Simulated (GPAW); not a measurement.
InP (honeycomb monolayer), treated twice.

The cell holds 2 atoms: 1 In and 1 P. Its edges and angles: a = 4.130 Å, b = 4.130 Å, c = 11.400 Å, α = 90.0°, β = 90.0°, γ = 120.0°. Vacuum lies along c.

```
In P
1.0
     4.12993    0.00000    0.00000
    -2.06497    3.57663    0.00000
     0.00000    0.00000   11.40000
In P
1 1
Cartesian
  0.0000 2.3844 5.4666
  2.0650 1.1922 5.9338
```

The structure was relaxed with LDA. The runs that relaxed it are not among those shown.

The first (GPAW, one-shot HSE06 on LDA, PAW, 6×6×1 mesh, static) moved the gap on the mesh from 1.19 eV to 2.17 eV.

What gap does the second give (GPAW, one-shot Hartree-Fock on LDA, PAW, 6×6×1 mesh, static)?

6.96 eV, that is +4.79 eV from the first. Without screening, exchange opens the gap far too much.

Measured cost of this study's runs, whether or not they are used above (GPAW, InP, 2 atoms, cutoff 450 eV), all on 8 MPI ranks of AMD EPYC 7R43 (Zen 3), shared host:

| run | level | k-mesh | wall time |
| --- | --- | --- | --- |
| SCF | LDA | 9×9×1 | 6.9 s |
| hybrid levels | HSE06 on LDA | 6×6×1 | 5.1 s |
| hybrid levels | Hartree-Fock on LDA | 6×6×1 | 4.6 s |

Each time is that of one step. Some steps read the files of earlier runs, which need not all be listed here.

[Paths, hosts, dates, memory and timing lines, banners, echoed tables and standing remarks are left out of the program output.]

[Logs are printed without paths, hosts, clocks, repeated set-up lines and the standing remarks that a program may print on its own settings, such as how far it seeks lower states.]

[Runs of the session that timed out or met a known fault of the program may be left out.]

[Hosts, paths, dates, database ids (printed as entryN), source tags and the programs' standing remarks are cut or masked in the printed files.]
